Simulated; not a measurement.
# BaS (001) on Al(100): work function and capacitance, part 2 of 6

Wanted: Δφ, ε and EOT of BaS (001) on Al(100).

Plane-wave DFT, PBE-D3(BJ), built-in PAW.

So far, work function, upper face (eV): step 2 (the bare metal) 4.35.

### Step 3. Film on the metal, relaxed, 24 atoms, units 1

System of this step: 1 unit of BaS (001) on Al(100). The cell holds 24 atoms: 20 Al, 2 Ba and 2 S. Cell: a = 6.390 Å, b = 6.390 Å, c = 26.458 Å, α = 90.0°, β = 90.0°, γ = 90.0°. Regions: metal, 20 atoms (20 Al); film, 4 atoms (2 Ba and 2 S). Vacuum lies along c.

The structure is relaxed first, because levels and dipoles at a surface follow the positions of the outer atoms.

Input file input.yaml:

```yaml
crystal:
  lattice:
    - [6.3899999975, 0.0, 0.0]
    - [0.0, 6.3899999975, 0.0]
    - [0.0, 0.0, 26.4583507862]
  atoms:
    - { symbol: Al, position: [0.1, 0.7, 0.3401572559] }
    - { symbol: Al, position: [0.3, 0.1, 0.3401572559] }
    - { symbol: Al, position: [0.5, 0.5, 0.3401572559] }
    - { symbol: Al, position: [0.7, 0.9, 0.3401572559] }
    - { symbol: Al, position: [0.9, 0.3, 0.3401572559] }
    - { symbol: Al, position: [0.0, 0.0, 0.416823042] }
    - { symbol: Al, position: [0.2, 0.4, 0.416823042] }
    - { symbol: Al, position: [0.4, 0.8, 0.416823042] }
    - { symbol: Al, position: [0.6, 0.2, 0.416823042] }
    - { symbol: Al, position: [0.8, 0.6, 0.416823042] }
    - { symbol: Al, position: [0.1, 0.7, 0.4934888281] }
    - { symbol: Al, position: [0.3, 0.1, 0.4934888281] }
    - { symbol: Al, position: [0.5, 0.5, 0.4934888281] }
    - { symbol: Al, position: [0.7, 0.9, 0.4934888281] }
    - { symbol: Al, position: [0.9, 0.3, 0.4934888281] }
    - { symbol: Al, position: [0.0, 0.0, 0.5701546143] }
    - { symbol: Al, position: [0.2, 0.4, 0.5701546143] }
    - { symbol: Al, position: [0.4, 0.8, 0.5701546143] }
    - { symbol: Al, position: [0.6, 0.2, 0.5701546143] }
    - { symbol: Al, position: [0.8, 0.6, 0.5701546143] }
    - { symbol: Ba, position: [0.0, 0.5, 0.6598427441] }
    - { symbol: Ba, position: [0.5, 0.0, 0.6598427441] }
    - { symbol: S, position: [0.0, 0.0, 0.6598427441] }
    - { symbol: S, position: [0.5, 0.5, 0.6598427441] }
kpoints:
  mp_grid: { grid: [6, 6, 1] }
hamiltonian:
  xc: pbe
  dispersion: d3bj
scf:
  occupations: { method: fermi_dirac, width: 0.1 }
  convergence: { dr2_threshold: 1.0e-09 }
efield:
  axis: 3
  dipole_correction: true
  ramp_position: 0.97
  ramp_width: 0.06
relax:
  f_tol: 0.01
  max_steps: 90
  constraints: [{ sites: [0, 1, 2, 3, 4, 5, 6, 7, 8, 9] }]
output:
  write_potential: true
  write_density: true
  volumetric_format: npy
```

Launch:

```bash
> dft run input.yaml --threads 4 --pin off --max-ram 12288MiB --backend cpu --events-out ev --progress --plain --runs-dir out
```

Numbers of over 12 decimals in the logs are rounded to 6 here.

Output:

```text
[...]
Crystal: 24 atoms, lattice volume = 1080.350 Å³
Basis set: ecut = 420 eV, 21173 PW (Γ), exchange–correlation on 90×90×360 points (8 copies of the dense FFT grid, shifted against one another)
Bands: 70, of which v1, the nominal top of the filled ones, is band 46 counted from 1 (45 counted from 0)
Symmetry: 4 space group operations
[...]
k-points: 11 of 36
[...]
SCF iter   1: F=—  HF=-24459.665293 eV  |F-HF|=—  |Δ(HF+E_count)|=         —  Δρ=2.48e-3  dr2=1.40e0  ethr=1.77e-3  p=0.301 e·Å  D=5.04e-2 V/Å  ΔV_dip=-1.33 eV  dr2_dipole=5.18e-1  V_vac-E_F(+/−)=2.79/4.13 eV  ⟨swp⟩=12.0  Hψ=5701  notcnv=0  defer=12
[...]
SCF iter   9: F=-24459.618170 eV  HF=-24459.618170 eV  |F-HF|=5.12e-9  |Δ(HF+E_count)|=   3.60e-8  Δρ=2.25e-7  dr2=7.96e-10  ethr=1.09e-12  p=0.358 e·Å  D=6.00e-2 V/Å  ΔV_dip=-1.59 eV  dr2_dipole=1.29e-12  V_vac-E_F(+/−)=2.74/4.33 eV  ⟨swp⟩=10.3  Hψ=5182  notcnv=0
SCF 1 converged in 9 iterations: F = -24459.618170 eV  dr2 = 7.96e-10
[...]
relax step   1: F+E_penalty+E_count = -24459.61817003 eV  Δ(F+E_penalty+E_count) = +0.000e0 eV  max|allowed force component| = 3.906e0 eV/Å  Δτ_max = 0.0000 Å  (9 SCF iters, accepted)
[...]
SCF iter   9: F=-24461.344588 eV  HF=-24461.344588 eV  |F-HF|=1.27e-9  |Δ(HF+E_count)|=   2.39e-8  Δρ=2.04e-7  dr2=8.79e-10  ethr=1.09e-12  p=0.480 e·Å  D=8.03e-2 V/Å  ΔV_dip=-2.13 eV  dr2_dipole=6.40e-11  V_vac-E_F(+/−)=2.21/4.34 eV  ⟨swp⟩=8.8  Hψ=5478  notcnv=0
SCF 2 converged in 9 iterations: F = -24461.344588 eV  dr2 = 8.79e-10
relax step   2: F+E_penalty+E_count = -24461.34458822 eV  Δ(F+E_penalty+E_count) = -1.726e0 eV  max|allowed force component| = 1.317e0 eV/Å  Δτ_max = 0.1950 Å  (9 SCF iters, accepted)
[...]
SCF iter  10: F=-24462.001128 eV  HF=-24462.001128 eV  |F-HF|=1.16e-10  |Δ(HF+E_count)|=   2.07e-9  Δρ=6.72e-8  dr2=7.56e-11  ethr=1.09e-12  p=0.470 e·Å  D=7.88e-2 V/Å  ΔV_dip=-2.08 eV  dr2_dipole=3.36e-14  V_vac-E_F(+/−)=2.28/4.36 eV  ⟨swp⟩=8.5  Hψ=4417  notcnv=0
SCF 3 converged in 10 iterations: F = -24462.001128 eV  dr2 = 7.56e-11
relax step   3: F+E_penalty+E_count = -24462.00112836 eV  Δ(F+E_penalty+E_count) = -6.565e-1 eV  max|allowed force component| = 4.126e-1 eV/Å  Δτ_max = 0.1989 Å  (10 SCF iters, accepted)
[...]
relax step   4: F+E_penalty+E_count = -24462.17712742 eV  Δ(F+E_penalty+E_count) = -1.760e-1 eV  max|allowed force component| = 3.156e-1 eV/Å  Δτ_max = 0.1981 Å  (9 SCF iters, accepted)
[...]
relax step   5: F+E_penalty+E_count = -24462.25949545 eV  Δ(F+E_penalty+E_count) = -8.237e-2 eV  max|allowed force component| = 2.927e-1 eV/Å  Δτ_max = 0.1945 Å  (9 SCF iters, accepted)
[...]
relax step   6: F+E_penalty+E_count = -24462.32909582 eV  Δ(F+E_penalty+E_count) = -6.960e-2 eV  max|allowed force component| = 1.614e-1 eV/Å  Δτ_max = 0.2000 Å  (9 SCF iters, accepted)
[...]
relax step   7: F+E_penalty+E_count = -24462.35997483 eV  Δ(F+E_penalty+E_count) = -3.088e-2 eV  max|allowed force component| = 9.760e-2 eV/Å  Δτ_max = 0.1937 Å  (9 SCF iters, accepted)
[...]
relax step   8: F+E_penalty+E_count = -24462.36704122 eV  Δ(F+E_penalty+E_count) = -7.066e-3 eV  max|allowed force component| = 3.534e-2 eV/Å  Δτ_max = 0.1495 Å  (9 SCF iters, accepted)
SCF iter   1: F=—  HF=-24462.367707 eV  |F-HF|=—  |Δ(HF+E_count)|=         —  Δρ=1.53e-4  dr2=2.25e-3  ethr=1.42e-5  p=0.264 e·Å  D=4.42e-2 V/Å  ΔV_dip=-1.17 eV  dr2_dipole=8.06e-4  V_vac-E_F(+/−)=3.17/4.34 eV  ⟨swp⟩=2.2  Hψ=1463  notcnv=0  defer=29
[...]
SCF iter   7: F=-24462.367302 eV  HF=-24462.367302 eV  |F-HF|=1.52e-9  |Δ(HF+E_count)|=   1.28e-8  Δρ=1.78e-7  dr2=6.94e-10  ethr=1.09e-12  p=0.274 e·Å  D=4.59e-2 V/Å  ΔV_dip=-1.21 eV  dr2_dipole=5.10e-11  V_vac-E_F(+/−)=3.13/4.34 eV  ⟨swp⟩=9.1  Hψ=4691  notcnv=0
SCF 9 converged in 7 iterations: F = -24462.367302 eV  dr2 = 6.94e-10
relax step   9: F+E_penalty+E_count = -24462.36730191 eV  Δ(F+E_penalty+E_count) = -2.607e-4 eV  max|allowed force component| = 4.107e-3 eV/Å  Δτ_max = 0.0179 Å  (7 SCF iters, accepted)
NSCF: frozen V_eff on 11 k-points
the band table was solved once a step of the walk had ended and its energy, with any forces and stress, was formed, with the checks that follow a solve (4833 applications of the Hamiltonian). They found nothing against the state; the energy, forces and stress were not computed again (output.eigenvalues in the input reference)
WARN: The input density's exchange-correlation potential varies sharply where the density is thin. Do not read a vacuum level from v_tot or v_xc, or from such a field of the output density. On a cell that repeats whose density bears no net charge and no dipole along the vacuum's axis use v_es (v_loc + v_h of the components); under efield.dipole_correction with no amplitude use v_es + v_field, which holds any external [...]
SCF converged after 7 iterations
Free energy (F): -24462.367302 eV
[...]
Internal energy: -24462.058090 eV  (E = F + TS)
E sigma→0 (E₀):  -24462.212696 eV
Entropy (-TS):   -0.309212 eV (-12.884 meV/atom)
Fermi energy:    1.171717 eV
Dipole field:    D = 0.045904 V/Å  (p = 0.274064 e·Å, saw-weighted, corrected)
Work function:   Φ+ = 3.1277 eV   Φ− = 4.3423 eV
[...]
--- Forces (eV/Å), atoms counted from 1 ---
  atom   1  Al     0.00004136    -0.01885735    -0.03223708
  atom   2  Al     0.01885735     0.00004136    -0.03223708
  atom   3  Al    -0.00000000     0.00000000     0.03427897
  atom   4  Al    -0.01885735    -0.00004136    -0.03223708
  atom   5  Al    -0.00004136     0.01885735    -0.03223708
  atom   6  Al     0.00000000     0.00000000     0.07566099
  atom   7  Al     0.01157027     0.08237541     0.00622998
  atom   8  Al     0.08237541    -0.01157027     0.00622998
  atom   9  Al    -0.08237541     0.01157027     0.00622998
  atom  10  Al    -0.01157027    -0.08237541     0.00622998
  atom  11  Al    -0.00100347     0.00021268    -0.00040455
  atom  12  Al    -0.00021268    -0.00100347    -0.00040455
  atom  13  Al     0.00000000    -0.00000000    -0.00231063
  atom  14  Al     0.00021268     0.00100347    -0.00040455
  atom  15  Al     0.00100347    -0.00021268    -0.00040455
  atom  16  Al     0.00000000    -0.00000000    -0.00147020
  atom  17  Al    -0.00060990     0.00134679    -0.00074712
  atom  18  Al     0.00134679     0.00060990    -0.00074712
  atom  19  Al    -0.00134679    -0.00060990    -0.00074712
  atom  20  Al     0.00060990    -0.00134679    -0.00074712
  atom  21  Ba     0.00000000    -0.00000000    -0.00205702
  atom  22  Ba     0.00000000    -0.00000000    -0.00205702
  atom  23  S     -0.00000000    -0.00000000     0.00410744
  atom  24  S     -0.00000000     0.00000000     0.00248570
  max |Σ_I F_I| component: 3.18e-6 eV/Å
--- Band table (eV; the first three rows and the last of 11) ---
  k-point 0: bands = [... 42 lower, 0.1508, 0.1508, 0.6131, 0.9958, 0.9958, 1.0201, 1.2289, 2.1130, ... 20 higher]
  k-point 1: bands = [... 42 lower, 0.1541, 0.2795, 0.3287, 0.6319, 1.2729, 1.6491, 1.9774, 2.1342, ... 20 higher]
  k-point 2: bands = [... 42 lower, 0.4965, 0.5874, 0.9979, 1.0834, 1.1437, 1.5475, 1.6339, 1.8739, ... 20 higher]
  k-point 10: bands = [... 42 lower, 0.5781, 0.6508, 0.7401, 0.7401, 0.8361, 0.8361, 1.1805, 1.3468, ... 20 higher]
--- Relaxed structure (9 steps of the walk, 9 accepted, 0 SCFs on fresh bases) ---
  F+E_penalty+E_count = -24462.36730191 eV   max|allowed force component| = 4.107e-3 eV/Å
  atoms:
    - { symbol: Al, position: [0.100000, 0.7, 0.3401572559] }
    - { symbol: Al, position: [0.3, 0.100000, 0.3401572559] }
    - { symbol: Al, position: [0.5, 0.5, 0.3401572559] }
    - { symbol: Al, position: [0.7, 0.9, 0.3401572559] }
    - { symbol: Al, position: [0.9, 0.3, 0.3401572559] }
    - { symbol: Al, position: [0.0, 0.0, 0.416823042] }
    - { symbol: Al, position: [0.200000, 0.400000, 0.416823042] }
    - { symbol: Al, position: [0.400000, 0.800000, 0.416823042] }
    - { symbol: Al, position: [0.6, 0.200000, 0.416823042] }
    - { symbol: Al, position: [0.800000, 0.6, 0.416823042] }
    - { symbol: Al, position: [0.096998, 0.701306, 0.492241] }
    - { symbol: Al, position: [0.298694, 0.096998, 0.492241] }
    - { symbol: Al, position: [0.5, 0.5, 0.491885] }
    - { symbol: Al, position: [0.701306, 0.903002, 0.492241] }
    - { symbol: Al, position: [0.903002, 0.298694, 0.492241] }
    - { symbol: Al, position: [0, 0, 0.594559] }
    - { symbol: Al, position: [0.200320, 0.387187, 0.566562] }
    - { symbol: Al, position: [0.387187, 0.799680, 0.566562] }
    - { symbol: Al, position: [0.612813, 0.200320, 0.566562] }
    - { symbol: Al, position: [0.799680, 0.612813, 0.566562] }
    - { symbol: Ba, position: [0, 0.5, 0.688019] }
    - { symbol: Ba, position: [0.5, 0, 0.688019] }
    - { symbol: S, position: [0, 0, 0.683613] }
    - { symbol: S, position: [0.5, 0.5, 0.701488] }
```

Run time: 3.4 min. Hardware: 4 threads of Arm Neoverse V1, shared host; peak memory 2.2 GiB.

Step by step:

```
step  energy less that of the first step (eV)  largest force component (eV/Å)
   1                                   0.0000                          3.9062
   2                                  -1.7264                          1.3171
   3                                  -2.3830                          0.4126
   4                                  -2.5590                          0.3156
   5                                  -2.6413                          0.2927
   6                                  -2.7109                          0.1614
   7                                  -2.7418                          0.0976
   8                                  -2.7489                          0.0353
   9                                  -2.7491                          0.0041
```

Forces are held to the 4 operations that the run works with; a distortion that breaks them can't arise in this run.

The atoms that moved most (Å):

| atom | dx | dy | dz | length |
| --- | --- | --- | --- | --- |
| S24 | 0.000 | 0.000 | 1.102 | 1.102 |
| Ba21 | 0.000 | 0.000 | 0.746 | 0.746 |
| Ba22 | 0.000 | 0.000 | 0.746 | 0.746 |
| Al16 | 0.000 | 0.000 | 0.646 | 0.646 |
| S23 | 0.000 | 0.000 | 0.629 | 0.629 |
| Al19 | 0.082 | 0.002 | -0.095 | 0.125 |
| Al20 | -0.002 | 0.082 | -0.095 | 0.125 |
| Al17 | 0.002 | -0.082 | -0.095 | 0.125 |

The relaxed structure:

```cif
data_structure
_symmetry_space_group_name_H-M 'P 1'
_symmetry_Int_Tables_number 1
_cell_length_a 6.3900
_cell_length_b 6.3900
_cell_length_c 26.4584
_cell_angle_alpha 90.000
_cell_angle_beta 90.000
_cell_angle_gamma 90.000
_cell_volume 1080.35
loop_
_atom_site_label
_atom_site_type_symbol
_atom_site_fract_x
_atom_site_fract_y
_atom_site_fract_z
_atom_site_occupancy
Al1 Al 0.10000 0.70000 0.34016 1
Al2 Al 0.30000 0.10000 0.34016 1
Al3 Al 0.50000 0.50000 0.34016 1
Al4 Al 0.70000 0.90000 0.34016 1
Al5 Al 0.90000 0.30000 0.34016 1
Al6 Al 0.00000 0.00000 0.41682 1
Al7 Al 0.20000 0.40000 0.41682 1
Al8 Al 0.40000 0.80000 0.41682 1
Al9 Al 0.60000 0.20000 0.41682 1
Al10 Al 0.80000 0.60000 0.41682 1
Al11 Al 0.09700 0.70131 0.49224 1
Al12 Al 0.29869 0.09700 0.49224 1
Al13 Al 0.50000 0.50000 0.49188 1
Al14 Al 0.70131 0.90300 0.49224 1
Al15 Al 0.90300 0.29869 0.49224 1
Al16 Al 0.00000 0.00000 0.59456 1
Al17 Al 0.20032 0.38719 0.56656 1
Al18 Al 0.38719 0.79968 0.56656 1
Al19 Al 0.61281 0.20032 0.56656 1
Al20 Al 0.79968 0.61281 0.56656 1
Ba21 Ba 0.00000 0.50000 0.68802 1
Ba22 Ba 0.50000 0.00000 0.68802 1
S23 S 0.00000 0.00000 0.68361 1
S24 S 0.50000 0.50000 0.70149 1
```

This step gave:

```yaml
energy_at_zero_smearing: -24462.2127 eV
work_function_upper_face: 3.128 eV
work_function_lower_face: 4.342 eV
dipole_along_the_normal: 0.2741 e·Å
step_between_the_vacuum_levels: -1.215 eV
```

Running mean over 2.028 and then 3.195 Å of the planar mean; the ramp of the sawtooth is left out. Electron's electrostatic potential energy less the Fermi level against z:

```
z (Å)  electron's electrostatic potential energy less the Fermi level (eV)
    4                                                                 4.34
    5                                                                 4.31
    6                                                                 3.92
    7                                                                 2.27
    8                                                               -0.361
    9                                                                -2.90
   10                                                                -4.35
   11                                                                -4.63
   12                                                                -4.64
   13                                                                -4.51
   14                                                                -4.18
   15                                                                -3.18
   16                                                                -2.50
   17                                                                -3.08
   18                                                                -3.46
   19                                                                -2.45
   20                                                                0.167
   21                                                                 2.43
   22                                                                 3.06
   23                                                                 3.12
```

The relaxation took 9 steps and lowered the energy by 2.7 eV; the largest force on the free atoms ends at 0.0041 eV/Å.

The work function is now 3.13 eV, -1.23 eV from the bare metal.

### Step 4. Atoms held, 24 atoms, units 1, field 0.1 V/Å

A sawtooth potential applies the field, turning back in the middle of the vacuum. With the dipole correction the typed value is the field outside the slab. The induced dipole is small, so the SCF threshold is tight.

Input file input.yaml:

```yaml
crystal:
  lattice:
    - [6.3899999975, 0.0, 0.0]
    - [0.0, 6.3899999975, 0.0]
    - [0.0, 0.0, 26.4583507862]
  atoms:
    - { symbol: Al, position: [0.1, 0.7, 0.3401572559] }
    - { symbol: Al, position: [0.3, 0.1, 0.3401572559] }
    - { symbol: Al, position: [0.5, 0.5, 0.3401572559] }
    - { symbol: Al, position: [0.7, 0.9, 0.3401572559] }
    - { symbol: Al, position: [0.9, 0.3, 0.3401572559] }
    - { symbol: Al, position: [0.0, 0.0, 0.416823042] }
    - { symbol: Al, position: [0.2, 0.4, 0.416823042] }
    - { symbol: Al, position: [0.4, 0.8, 0.416823042] }
    - { symbol: Al, position: [0.6, 0.2, 0.416823042] }
    - { symbol: Al, position: [0.8, 0.6, 0.416823042] }
    - { symbol: Al, position: [0.0969982279, 0.7013062054, 0.4922410521] }
    - { symbol: Al, position: [0.2986937946, 0.0969982279, 0.4922410521] }
    - { symbol: Al, position: [0.5, 0.5, 0.4918847318] }
    - { symbol: Al, position: [0.7013062054, 0.9030017721, 0.4922410521] }
    - { symbol: Al, position: [0.9030017721, 0.2986937946, 0.4922410521] }
    - { symbol: Al, position: [0.0, 0.0, 0.5945590953] }
    - { symbol: Al, position: [0.2003195709, 0.3871867874, 0.5665624283] }
    - { symbol: Al, position: [0.3871867874, 0.7996804291, 0.5665624283] }
    - { symbol: Al, position: [0.6128132126, 0.2003195709, 0.5665624283] }
    - { symbol: Al, position: [0.7996804291, 0.6128132126, 0.5665624283] }
    - { symbol: Ba, position: [0.0, 0.5, 0.6880194543] }
    - { symbol: Ba, position: [0.5, 0.0, 0.6880194543] }
    - { symbol: S, position: [0.0, 0.0, 0.683612824] }
    - { symbol: S, position: [0.5, 0.5, 0.7014879075] }
kpoints:
  mp_grid: { grid: [6, 6, 1] }
hamiltonian:
  xc: pbe
  dispersion: d3bj
scf:
  occupations: { method: fermi_dirac, width: 0.1 }
  convergence: { dr2_threshold: 1.0e-10 }
efield:
  axis: 3
  dipole_correction: true
  ramp_position: 0.97
  ramp_width: 0.06
  amplitude: 0.1
output:
  write_potential: true
  write_density: true
  volumetric_format: npy
```

Output:

```text
[...]
Crystal: 24 atoms, lattice volume = 1080.350 Å³
Basis set: ecut = 420 eV, 21173 PW (Γ)
Bands: 70, of which v1, the nominal top of the filled ones, is band 46 counted from 1 (45 counted from 0)
Symmetry: 4 space group operations
[...]
k-points: 11 of 36
[...]
SCF iter   1: F=—  HF=-24466.459024 eV  |F-HF|=—  |Δ(HF+E_count)|=         —  Δρ=1.95e-2  dr2=2.31e1  ethr=3.10e-3  p=0.286 e·Å  D=4.79e-2 V/Å  ΔV_dip=-1.27 eV  dr2_dipole=7.18e-1  V_vac-E_F(+/−)=7.10/5.94 eV  ⟨swp⟩=12.0  Hψ=5201  notcnv=0  defer=14
[...]
SCF iter  13: F=-24462.408840 eV  HF=-24462.408840 eV  |F-HF|=7.28e-12  |Δ(HF+E_count)|=  6.18e-11  Δρ=1.83e-8  dr2=7.05e-12  ethr=1.00e-12  p=0.551 e·Å  D=9.22e-2 V/Å  ΔV_dip=-2.44 eV  dr2_dipole=4.26e-13  V_vac-E_F(+/−)=3.67/3.69 eV  ⟨swp⟩=2.9  Hψ=1343  notcnv=0
SCF 1 converged in 13 iterations: F = -24462.408840 eV  dr2 = 7.05e-12
[...]
SCF converged after 13 iterations
Free energy (F): -24462.408840 eV
[...]
Internal energy: -24462.099475 eV  (E = F + TS)
E sigma→0 (E₀):  -24462.254157 eV
Entropy (-TS):   -0.309365 eV (-12.890 meV/atom)
Fermi energy:    1.180574 eV
Dipole field:    D = 0.092228 V/Å  (p = 0.550634 e·Å, saw-weighted, corrected)
Work function:   not extracted (applied field tilts the vacuum); planar V_es + V_field profile in the machine report
[...]
--- Band table (eV; the first three rows and the last of 11) ---
  k-point 0: bands = [... 42 lower, 0.1621, 0.1621, 0.6233, 1.0051, 1.0051, 1.0291, 1.2375, 2.1214, ... 20 higher]
  k-point 1: bands = [... 42 lower, 0.1632, 0.2889, 0.3386, 0.6416, 1.2822, 1.6564, 1.9887, 2.1433, ... 20 higher]
  k-point 2: bands = [... 42 lower, 0.5066, 0.5945, 1.0071, 1.0925, 1.1527, 1.5570, 1.6426, 1.8813, ... 20 higher]
  k-point 10: bands = [... 42 lower, 0.5882, 0.6596, 0.7469, 0.7469, 0.8428, 0.8428, 1.1928, 1.3544, ... 20 higher]
```

The job ended after 48 s (4 threads; peak memory 2.3 GiB).

In the SCF lines HF is the Harris–Foulkes energy and dr2 the Hartree energy of the density residual, in eV; the loop may stop once dr2 is under the threshold and the program's other checks hold. Hψ counts applications of the Hamiltonian.

Numbers from this step:

```
energy at zero smearing : -24462.2542 eV
dipole along the normal : 0.5506 e·Å
```

The dipole is 0.551 e·Å.

(Part 2 of 6 ends here.)

[Logs are printed without paths, hosts, clocks, repeated set-up lines and the standing remarks that a program may print on its own settings, such as how far it seeks lower states.]

[Hosts, paths, dates, database ids (printed as entryN), source tags and the programs' standing remarks are cut or masked in the printed files.]

[Maps of the electrostatic potential energy from the program leave out the sawtooth potential of an applied field or a dipole correction, so their vacuum need not be flat; planar profiles and work functions include it.]
